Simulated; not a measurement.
**VO2 (1T sheet): how robust is the cRPA U?**

What does U in VO2 (1T sheet) depend on besides the window?

Main program and level: unnamed code; constrained RPA on LDA, plane waves, PAW.

**1. Starting point**

The cell holds 3 atoms: 1 V and 2 O. Cell: a = 2.785 Å, b = 2.785 Å, c = 28.557 Å, α = 90.0°, β = 90.0°, γ = 120.0°. Vacuum lies along c.

The structure was relaxed with LDA. The structure was generated from a model, not taken from a measurement. The runs that relaxed it are not among those shown. The program's search for lower electronic states was switched off, so nothing shows that the state found is the lowest. The default PAW set here is soft_2. Its files were made with PBE. The Coulomb interaction is cut off across the vacuum.

**2. Base: V t2g, bands v1 to c2, 6×6×1 mesh, medium accuracy**

Constrained RPA screens the interaction with every transition except those inside the target bands, which a later many-body model would treat itself.

Contents of input.yaml:

```yaml
crystal:
  lattice:
    - [0.0, 1.96919668, 1.96919668]
    - [1.96919668, -1.96919668, 0.0]
    - [16.48760825, 16.48760825, -16.48760825]
  atoms:
    - { symbol: V, position: [0.0, 0.0, 0.3217853089] }
    - { symbol: O, position: [0.3333333333, 0.6666666667, 0.3574402282] }
    - { symbol: O, position: [0.6666666667, 0.3333333333, 0.2861303897] }
  periodic: [true, true, false]
kpoints:
  mp_grid: { grid: [12, 12, 1] }
hamiltonian:
  xc: lda
scf:
  occupations: { method: gaussian, width: 0.08 }
  n_extra_bands: 19
  max_iter: 150
  lower_state_search: "off"
output:
  crpa:
    kmesh: [6, 6, 1]
    target_bands: [v1, c2]
    projections: [{ species: V, l: d, shell: 3, orbitals: [dxz, dyz, dxy] }]
  local_orbitals:
    kmesh: [12, 12, 1]
    orbitals: [{ species: V, l: d, shell: 3, orbitals: [dxz, dyz, dxy] }]
    window: { bands: [v1, c2] }
    seedname: lo
```

Command:

```
> dft run input.yaml --threads 4 --pin off --max-ram 14745MiB --backend cpu --events-out ev --progress --plain --runs-dir out
```

Numbers of over 12 decimals in the logs are rounded to 6 here.

Output:

```text
scf.n_extra_bands = 19 over 13 filled bands (N_el = 25.0): the run solves 32 bands
Engine: dft, aarch64-unknown-linux-gnu
Pseudopotentials: kind: paw
Pseudopotential: V, paw, valence charge 13, recommended cutoff 420 eV (normal), V.paw
Pseudopotential: O, paw, valence charge 6, recommended cutoff 420 eV (normal), O.paw
Functional definition: SPW92
  exchange = slater_x
  correlation = pw_c
Crystal: 3 atoms, lattice volume = 191.804 Å³
Basis set: ecut = 420 eV, 3779 PW (Γ)
Bands: 32, of which v1, the nominal top of the filled ones, is band 13 counted from 1 (12 counted from 0)
Symmetry: 12 space group operations
Space group: P-3m1 (ITA 164), of the structure as read, at distance tolerance 5.8e-5 Å
k-points: 19 of 144
Non-local potential: V, projectors of the file, l = 0: 3, l = 1: 2, l = 2: 3, l = 3: 1
Non-local potential: O, projectors of the file, l = 0: 2, l = 1: 2, l = 2: 1
PAW form: soft (Blöchl's): semilocal exchange-correlation on the pseudo side does not see the compensation charge
PAW frozen core: V, regenerated for the run's functional, and the local potential with it (the file was generated under x = pbe(κ = 0.804, μ = 0.219515), c = pbe(β = 0.066725))
PAW frozen core: O, regenerated for the run's functional, and the local potential with it (the file was generated under x = pbe(κ = 0.804, μ = 0.219515), c = pbe(β = 0.066725))
PAW one-centre angular grid: V, 590 points (default); XC on 64 Gauss nodes
PAW one-centre angular grid: O, 110 points (default); XC on 64 Gauss nodes
Initial density: superposition of atomic densities (neutral atoms: chi_scale 0, normalization atom), corrected by the library's trained network
Initial wavefunctions: pseudopotential atomic-orbital guess
Functional: x = slater, c = lda
SCF iter   1: F=—  HF=-3972.561456 eV  |F-HF|=—  |Δ(HF+E_count)|=         —  Δρ=1.12e-2  dr2=2.31e-1  ethr=1.77e-3  ⟨swp⟩=10.4  Hψ=4423  notcnv=0  defer=145
preconditioner: auto → LDOS  [metal: Δε(μ)=0.060 eV  Ē_g=18.036 eV  σ=0.080 eV  W_gap=0.38  n_scr=16 (ndim 8)  ℏωp=11.1 eV  f_vac=0.825  D(μ)=4.00/eV (n_scr^D=16)  β→1.0]
SCF iter   2: F=—  HF=-3972.528506 eV  |F-HF|=—  |Δ(HF+E_count)|=   3.29e-2  Δρ=4.68e-3  dr2=3.21e-2  ethr=9.25e-4  ⟨swp⟩=3.8  Hψ=1088  notcnv=0  defer=261
SCF iter   3: F=—  HF=-3972.524739 eV  |F-HF|=—  |Δ(HF+E_count)|=   3.77e-3  Δρ=2.83e-3  dr2=1.40e-2  ethr=1.28e-4  ⟨swp⟩=3.1  Hψ=769  notcnv=0  defer=261
SCF iter   4: F=—  HF=-3972.523010 eV  |F-HF|=—  |Δ(HF+E_count)|=   1.73e-3  Δρ=3.91e-4  dr2=3.77e-4  ethr=5.58e-5  ⟨swp⟩=2.8  Hψ=604  notcnv=0  defer=261
SCF iter   5: F=—  HF=-3972.523220 eV  |F-HF|=—  |Δ(HF+E_count)|=   2.11e-4  Δρ=1.40e-4  dr2=3.92e-5  ethr=1.51e-6  ⟨swp⟩=3.6  Hψ=810  notcnv=0  defer=261
SCF iter   6: F=—  HF=-3972.523233 eV  |F-HF|=—  |Δ(HF+E_count)|=   1.27e-5  Δρ=2.46e-5  dr2=1.08e-6  ethr=1.57e-7  ⟨swp⟩=2.8  Hψ=647  notcnv=0  defer=261
SCF iter   7: F=-3972.523238 eV  HF=-3972.523237 eV  |F-HF|=1.27e-7  |Δ(HF+E_count)|=   4.50e-6  Δρ=6.14e-6  dr2=4.13e-8  ethr=4.00e-10  ⟨swp⟩=23.6  Hψ=6339  notcnv=0
SCF 1 converged in 7 iterations: F = -3972.523238 eV  dr2 = 4.13e-8
[...]
NSCF: frozen V_eff on 22 k-points
NSCF: frozen V_eff on 7 k-points
[...]
cRPA screening: q 1/36
cRPA screening: q 2/36
cRPA screening: q 8/36 (q-point 3)
cRPA screening: q 14/36 (q-point 4)
cRPA screening: q 17/36 (q-point 8)
cRPA screening: q 23/36 (q-point 9)
cRPA screening: q 35/36 (q-point 15)
SCF converged after 7 iterations
Free energy (F): -3972.523238 eV
Harris-Foulkes:  -3972.523237 eV  (|F-HF|=1.27e-7)
Internal energy: -3972.511232 eV  (E = F + TS)
E sigma→0 (E₀):  -3972.517235 eV
Entropy (-TS):   -0.012006 eV (-4.002 meV/atom)
Fermi energy:    -6.676572 eV
--- Per-component energies (eV) ---
  E_band       = -668.928885
  E_kinetic    = 685.350052
  E_local      = -53680.065467  (includes V_loc(G=0)·N_el)
  E_nonlocal   = 54.536560
  E_hartree    = 26444.992515
  E_xc         = -274.522224
  E_vxc        = -351.592127  (∫ρ·V_xc dr)
  E_paw        = -1352.722871  (= ΣΔE_a)
  E_vpaw       = -267.145050  (= ΣTr[D̂ρ^β])
  E_aug_tail   = 0.005133  (compensation charges beyond the density's cutoff)
  E_ewald      = 24149.375079
  E_core_change = 0.539993  (= ΣΔE_core)
  E_smearing   = -0.012006  (= −TS)
  E_closure    = -0.000000  (closes the sum)
  Σ components = -3972.523238   (vs F -3972.523238, Δ=0.00e0)
--- Band table (eV; the first three rows and the last of 19) ---
  k-point 0: bands = [... 9 lower, -9.9819, -9.1458, -9.1458, -7.0896, -7.0896, -5.3271, -2.7108, -2.7108, ... 15 higher]
  k-point 1: bands = [... 9 lower, -9.8014, -9.6065, -9.3832, -6.9527, -6.8510, -5.3313, -2.9231, -2.7413, ... 15 higher]
  k-point 2: bands = [... 9 lower, -10.6901, -9.8326, -9.3912, -6.7949, -6.4060, -5.3420, -3.3135, -2.7974, ... 15 higher]
  k-point 18: bands = [... 9 lower, -11.0100, -11.0100, -10.5743, -6.4947, -5.6511, -5.6511, -2.9141, -2.9141, ... 15 higher]
  the weakly bound empty levels are not read free of the cell's end (no_gap_told)
--- cRPA (band scheme, projected local orbitals): target bands 13..15 (1-based), 3 Wannier function(s), 6×6×1 mesh, 30 bands' worth read of 35 solved, ecut_chi 136.0 eV, v(q+G=0) probe_charge, pair densities all_electron ---
  bands read: the sum over 30 bands ends inside a degenerate multiplet in 2 slots, whose members it reads at an even weight; the widest, k=14: bands 30 to 31 (counted from 1) at 1/2 each
  χ-basis size per q: N_G = 682..721
  window electrons = 1.0000, filled by tetrahedron_uncorrected; constrained ε̄⁻¹(q = 0, 0) head = 0.676230; min gauge Gram eig = 0.6259
  Kanamori averages over each shell's own Wannier functions (sites counted from 0, functions from 1):
    Site 0, 3D, 3 of 5 d orbitals (Wannier functions 1, 2, 3; wannier90's mr 2, 3, 5):
      screened: U = 4.2272 eV, U' = 3.3754 eV, J = 0.4105 eV
      screened, to within: U = 1.1e-2 eV, U' = 1.1e-2 eV, J = 6.6e-4 eV
      bare: V = 16.2028 eV, V' = 15.0055 eV, J = 0.5580 eV
  Hermiticity witness max|P − P†| over intra, direct and exchange elements: 5.33e-15 eV (screened), 4.71e-17 eV (bare)
  Reality witness max|Im| over intra, direct and exchange elements: 6.10e-17 eV (screened), 5.00e-17 eV (bare)
```

It took 45 s on 4 threads of Arm Neoverse V1, shared host; peak memory 1.3 GiB.

In the SCF lines HF is the Harris–Foulkes energy and dr2 the Hartree energy of the density residual, in eV; the loop may stop once dr2 is under the threshold and the program's other checks hold. Hψ counts applications of the Hamiltonian.

This step gave:

| Quantity | Value |
| --- | --- |
| U | 4.227 eV |
| U prime (inter-orbital) | 3.375 eV |
| J | 0.4105 eV |
| bare V | 16.20 eV |
| bare J | 0.5580 eV |
| stated bound on U | 0.01004 eV |
| U over bare V | 0.2609 |
| electrons in the window | 1.0000 |
| head of the constrained inverse dielectric matrix | 0.6762 |
| least eigenvalue of the projection's overlap | 0.6259 |
| target functions | 3 |
| bands in the sums | 30 |
| r.m.s. miss of the model bands | 6.00e-4 eV |
| width of the target bands | 1.762 eV |
| weight of the projected orbitals in the window | 0.8093 |

On the V t2g shell, screening brings the on-site interaction from 16.2 eV down to U = 4.23 eV.

**3. Changed: 9×9×1 mesh**

input.yaml: that of step 2 with these lines changed.

```diff
@@ -21,9 +21,4 @@
   crpa:
-    kmesh: [6, 6, 1]
+    kmesh: [9, 9, 1]
     target_bands: [v1, c2]
     projections: [{ species: V, l: d, shell: 3, orbitals: [dxz, dyz, dxy] }]
-  local_orbitals:
-    kmesh: [12, 12, 1]
-    orbitals: [{ species: V, l: d, shell: 3, orbitals: [dxz, dyz, dxy] }]
-    window: { bands: [v1, c2] }
-    seedname: lo
```

Output:

```text
[...]
Crystal: 3 atoms, lattice volume = 191.804 Å³
Basis set: ecut = 420 eV, 3779 PW (Γ)
Bands: 32, of which v1, the nominal top of the filled ones, is band 13 counted from 1 (12 counted from 0)
[... 1 set-up line as in the run before ...]
[...]
k-points: 19 of 144
[...]
SCF iter   1: F=—  HF=-3972.561456 eV  |F-HF|=—  |Δ(HF+E_count)|=         —  Δρ=1.12e-2  dr2=2.31e-1  ethr=1.77e-3  ⟨swp⟩=10.4  Hψ=4423  notcnv=0  defer=145
[...]
SCF iter   7: F=-3972.523238 eV  HF=-3972.523237 eV  |F-HF|=1.27e-7  |Δ(HF+E_count)|=   4.50e-6  Δρ=6.14e-6  dr2=4.13e-8  ethr=4.00e-10  ⟨swp⟩=23.6  Hψ=6339  notcnv=0
SCF 1 converged in 7 iterations: F = -3972.523238 eV  dr2 = 4.13e-8
[...]
NSCF: frozen V_eff on 12 k-points
[...]
cRPA screening: q 1/81
cRPA screening: q 2/81
cRPA screening: q 8/81 (q-point 3)
cRPA screening: q 14/81 (q-point 4)
cRPA screening: q 20/81 (q-point 5)
[...]
Internal energy: -3972.511232 eV  (E = F + TS)
E sigma→0 (E₀):  -3972.517235 eV
Entropy (-TS):   -0.012006 eV (-4.002 meV/atom)
Fermi energy:    -6.676572 eV
[...]
--- Band table (eV; the first three rows and the last of 19) ---
  k-point 0: bands = [... 9 lower, -9.9819, -9.1458, -9.1458, -7.0896, -7.0896, -5.3271, -2.7108, -2.7108, ... 15 higher]
  k-point 1: bands = [... 9 lower, -9.8014, -9.6065, -9.3832, -6.9527, -6.8510, -5.3313, -2.9231, -2.7413, ... 15 higher]
  k-point 2: bands = [... 9 lower, -10.6901, -9.8326, -9.3912, -6.7949, -6.4060, -5.3420, -3.3135, -2.7974, ... 15 higher]
  k-point 18: bands = [... 9 lower, -11.0100, -11.0100, -10.5743, -6.4947, -5.6511, -5.6511, -2.9141, -2.9141, ... 15 higher]
  the weakly bound empty levels are not read free of the cell's end (no_gap_told)
[...]
χ-basis size per q: N_G = 672..721
[...]
Site 0, 3D, 3 of 5 d orbitals (Wannier functions 1, 2, 3; wannier90's mr 2, 3, 5):
      screened: U = 4.2079 eV, U' = 3.3570 eV, J = 0.4100 eV
      screened, to within: U = 1.2e-2 eV, U' = 1.2e-2 eV, J = 6.6e-4 eV
      bare: V = 16.1742 eV, V' = 14.9779 eV, J = 0.5575 eV
[...]
[key lines of the parts left out:]
SCF converged after 7 iterations
Free energy (F): -3972.523238 eV
```

Wall time 2.1 min (4 threads); peak memory 1.4 GiB.

Numbers from this step:

| Item | Value |
| --- | --- |
| U | 4.208 eV |
| U prime (inter-orbital) | 3.357 eV |
| J | 0.4100 eV |
| bare V | 16.17 eV |
| bare J | 0.5575 eV |
| stated bound on U | 0.01104 eV |
| U over bare V | 0.2602 |
| electrons in the window | 1.0000 |
| head of the constrained inverse dielectric matrix | 0.6904 |
| least eigenvalue of the projection's overlap | 0.6269 |
| target functions | 3 |
| bands in the sums | 30 |
| width of the target bands | 1.762 eV |
| weight of the projected orbitals in the window | 0.8093 |

On the V t2g shell, screening brings the on-site interaction from 16.2 eV down to U = 4.21 eV.

**4. Changed: sums over states**

input.yaml: that of step 3 with these lines changed.

```diff
@@ -21,4 +21,7 @@
   crpa:
-    kmesh: [9, 9, 1]
+    kmesh: [6, 6, 1]
     target_bands: [v1, c2]
     projections: [{ species: V, l: d, shell: 3, orbitals: [dxz, dyz, dxy] }]
+    accuracy: sum_over_states
+    n_empty_bands: 13
+    ecut_chi: 70
```

Output:

```text
[...]
Crystal: 3 atoms, lattice volume = 191.804 Å³
Basis set: ecut = 420 eV, 3779 PW (Γ)
Bands: 32, of which v1, the nominal top of the filled ones, is band 13 counted from 1 (12 counted from 0)
[... 1 set-up line as in the run before ...]
[...]
k-points: 19 of 144
[...]
χ-basis size per q: N_G = 225..282
[...]
U and J over all bands: no bound (output.crpa.accuracy: sum_over_states); those below are of the sums over the bands read on the sphere of ecut_chi, with what the atoms add
[...]
Site 0, 3D, 3 of 5 d orbitals (Wannier functions 1, 2, 3; wannier90's mr 2, 3, 5):
      screened: U = 4.5527 eV, U' = 3.5641 eV, J = 0.4790 eV
      bare: V = 16.2028 eV, V' = 15.0055 eV, J = 0.5580 eV
[...]
[key lines of the parts left out:]
SCF converged after 7 iterations
Free energy (F): -3972.523238 eV
Fermi energy:    -6.676572 eV
```

Elapsed: 6.1 s, on 4 threads; peak memory 0.5 GiB; 21 s of CPU time.

This variant gives U = 4.55 eV against 4.23 eV. It is a finite sum over empty states with no bound on its error and stays out of the table below.

**5. Changed: sums over states on smooth products**

input.yaml: that of step 4 with these lines changed.

```diff
@@ -25,3 +25,4 @@
     accuracy: sum_over_states
-    n_empty_bands: 13
-    ecut_chi: 70
+    pair_densities: pseudo
+    n_empty_bands: 26
+    ecut_chi: 136
```

Output:

```text
[...]
Crystal: 3 atoms, lattice volume = 191.804 Å³
Basis set: ecut = 420 eV, 3779 PW (Γ)
Bands: 32, of which v1, the nominal top of the filled ones, is band 13 counted from 1 (12 counted from 0)
[... 1 set-up line as in the run before ...]
[...]
k-points: 19 of 144
[...]
k-point 18: bands = [... 9 lower, -11.0100, -11.0100, -10.5743, -6.4947, -5.6511, -5.6511, -2.9141, -2.9141, ... 15 higher]
  the weakly bound empty levels are not read free of the cell's end (no_gap_told)
[...]
χ-basis size per q: N_G = 682..721
[...]
Site 0, 3D, 3 of 5 d orbitals (Wannier functions 1, 2, 3; wannier90's mr 2, 3, 5):
      screened: U = 4.4783 eV, U' = 3.4337 eV, J = 0.5074 eV
      bare: V = 16.2028 eV, V' = 15.0055 eV, J = 0.5580 eV
[...]
[key lines of the parts left out:]
SCF converged after 7 iterations
Free energy (F): -3972.523238 eV
Fermi energy:    -6.676572 eV
```

The job ended after 7 s (4 threads; peak memory 0.47 GiB; 25 s of CPU time).

This variant gives U = 4.48 eV against 4.23 eV. It is a finite sum over empty states with no bound on its error and stays out of the table below.

**6. Changed: one k-point**

input.yaml: that of step 5 with these lines changed.

```diff
@@ -21,8 +21,4 @@
   crpa:
-    kmesh: [6, 6, 1]
+    kmesh: [1, 1, 1]
     target_bands: [v1, c2]
     projections: [{ species: V, l: d, shell: 3, orbitals: [dxz, dyz, dxy] }]
-    accuracy: sum_over_states
-    pair_densities: pseudo
-    n_empty_bands: 26
-    ecut_chi: 136
```

Output:

```text
[...]
Crystal: 3 atoms, lattice volume = 191.804 Å³
Basis set: ecut = 420 eV, 3779 PW (Γ)
Bands: 32, of which v1, the nominal top of the filled ones, is band 13 counted from 1 (12 counted from 0)
[... 1 set-up line as in the run before ...]
[...]
k-points: 19 of 144
[...]
the weakly bound empty levels are not read free of the cell's end (no_gap_told)
[...]
χ-basis size per q: N_G = 721..721
[...]
Site 0, 3D, 3 of 5 d orbitals (Wannier functions 1, 2, 3; wannier90's mr 2, 3, 5):
      screened: U = 2.9923 eV, U' = 1.9804 eV, J = 0.5155 eV
      screened, to within: U = 1.5e-2 eV, U' = 1.5e-2 eV, J = 2.1e-3 eV
      bare: V = 19.9400 eV, V' = 18.6607 eV, J = 0.7095 eV
[...]
[key lines of the parts left out:]
SCF converged after 7 iterations
Free energy (F): -3972.523238 eV
Fermi energy:    -6.676572 eV
```

Elapsed: 7 s, on 4 threads; peak memory 0.87 GiB; 25 s of CPU time.

The run ended normally, though the input holds a fault or crude settings.

The fault put into this input: one k-point. It printed U = 2.99 eV, which is no property of the model meant.

**7. Changed: potentials**

This step: constrained RPA on LDA, plane waves, norm-conserving pseudopotentials.

input.yaml: that of step 6 with these lines changed.

```diff
@@ -14,2 +14,3 @@
   xc: lda
+  pseudopotentials: { kind: nc }
 scf:
@@ -21,3 +22,3 @@
   crpa:
-    kmesh: [1, 1, 1]
+    kmesh: [6, 6, 1]
     target_bands: [v1, c2]
```

Output:

```text
[...]
Crystal: 3 atoms, lattice volume = 191.804 Å³
Basis set: ecut = 1142.878222 eV, 16939 PW (Γ)
Bands: 32, of which v1, the nominal top of the filled ones, is band 13 counted from 1 (12 counted from 0)
[... 1 set-up line as in the run before ...]
[...]
k-points: 19 of 144
[...]
the weakly bound empty levels are not read free of the cell's end (no_gap_told)
[...]
χ-basis size per q: N_G = 682..721
[...]
Site 0, 3D, 3 of 5 d orbitals (Wannier functions 1, 2, 3; wannier90's mr 2, 3, 5):
      screened: U = 4.2426 eV, U' = 3.3949 eV, J = 0.4094 eV
      screened, to within: U = 9.7e-3 eV, U' = 9.7e-3 eV, J = 8.9e-4 eV
      bare: V = 16.1889 eV, V' = 14.9947 eV, J = 0.5577 eV
[...]
[key lines of the parts left out:]
SCF converged after 9 iterations
Free energy (F): -2907.845336 eV
Fermi energy:    -6.691138 eV
```

Elapsed: 3 min, on 4 threads; peak memory 3.9 GiB.

Numbers from this step:

| Item | Value |
| --- | --- |
| U | 4.243 eV |
| U prime (inter-orbital) | 3.395 eV |
| J | 0.4094 eV |
| bare V | 16.19 eV |
| bare J | 0.5577 eV |
| stated bound on U | 0.009665 eV |
| U over bare V | 0.2621 |
| electrons in the window | 1.0000 |
| head of the constrained inverse dielectric matrix | 0.6776 |
| least eigenvalue of the projection's overlap | 0.6303 |
| target functions | 3 |
| bands in the sums | 30 |
| width of the target bands | 1.762 eV |
| weight of the projected orbitals in the window | 0.8117 |

On the V t2g shell, screening brings the on-site interaction from 16.2 eV down to U = 4.24 eV.

**8. Changed: PBE**

This step: constrained RPA on PBE, plane waves, PAW.

input.yaml: that of step 7 with these lines changed.

```diff
@@ -13,4 +13,3 @@
 hamiltonian:
-  xc: lda
-  pseudopotentials: { kind: nc }
+  xc: pbe
 scf:
```

Output:

```text
[...]
Crystal: 3 atoms, lattice volume = 191.804 Å³
Basis set: ecut = 420 eV, 3779 PW (Γ)
Bands: 32, of which v1, the nominal top of the filled ones, is band 13 counted from 1 (12 counted from 0)
[... 1 set-up line as in the run before ...]
[...]
k-points: 19 of 144
[...]
the weakly bound empty levels are not read free of the cell's end (no_gap_told)
[...]
χ-basis size per q: N_G = 682..721
[...]
Site 0, 3D, 3 of 5 d orbitals (Wannier functions 1, 2, 3; wannier90's mr 2, 3, 5):
      screened: U = 4.3131 eV, U' = 3.4453 eV, J = 0.4186 eV
      screened, to within: U = 1.1e-2 eV, U' = 1.1e-2 eV, J = 6.7e-4 eV
      bare: V = 16.3766 eV, V' = 15.1637 eV, J = 0.5676 eV
[...]
[key lines of the parts left out:]
SCF converged after 8 iterations
Free energy (F): -4048.723599 eV
Fermi energy:    -6.280263 eV
```

Run time: 44 s. Hardware: 4 threads; peak memory 1.3 GiB; 2.7 min of CPU time.

Numbers from this step:

* U: 4.313 eV
* U prime (inter-orbital): 3.445 eV
* J: 0.4186 eV
* bare V: 16.38 eV
* bare J: 0.5676 eV
* stated bound on U: 0.01056 eV
* U over bare V: 0.2634
* electrons in the window: 1.000
* head of the constrained inverse dielectric matrix: 0.6807
* least eigenvalue of the projection's overlap: 0.6332
* target functions: 3
* bands in the sums: 30
* width of the target bands: 1.753 eV
* weight of the projected orbitals in the window: 0.8134

On the V t2g shell, screening brings the on-site interaction from 16.4 eV down to U = 4.31 eV.

**9. Side by side**

Times are wall times on 4 threads of Arm Neoverse V1, shared host, good to a factor of about two.

```
          run  bare V (eV)  U (eV)  J (eV)  bound on U (eV)  width (eV)     time
target window        16.20   4.227   0.411           0.0100        1.76     45 s
   9×9×1 mesh        16.17   4.208   0.410           0.0110        1.76  2.1 min
   potentials        16.19   4.243   0.409           0.0097        1.76    3 min
          PBE        16.38   4.313   0.419           0.0106        1.75     44 s
```

**10. What came out**

- target window: U 4.23 eV, J 0.41 eV
- 9×9×1 mesh: U 4.21 eV, J 0.41 eV
- potentials: U 4.24 eV, J 0.41 eV
- PBE: U 4.31 eV, J 0.42 eV

9×9×1 mesh moves U by −0.02 eV (within the solver's bounds, for the mean over orbitals) at 2.8 times the time. Potentials moves U by +0.02 eV (within the solver's bounds, for the mean over orbitals) at 3.9 times the time. PBE moves U by +0.09 eV. The printed bound covers the solver alone, not the mesh. The parent state is non-magnetic and the interaction static (zero frequency); U depends on the window and the orbitals, so it belongs to this model alone.

[Paths, hosts, dates, memory and timing lines, banners, echoed tables and standing remarks are left out of the program output.]

[Logs are printed without paths, hosts, clocks, repeated set-up lines and the standing remarks that a program may print on its own settings, such as how far it seeks lower states.]

[Runs of the session that timed out or met a known fault of the program may be left out.]

[Hosts, paths, dates, database ids (printed as entryN), source tags and the programs' standing remarks are cut or masked in the printed files.]
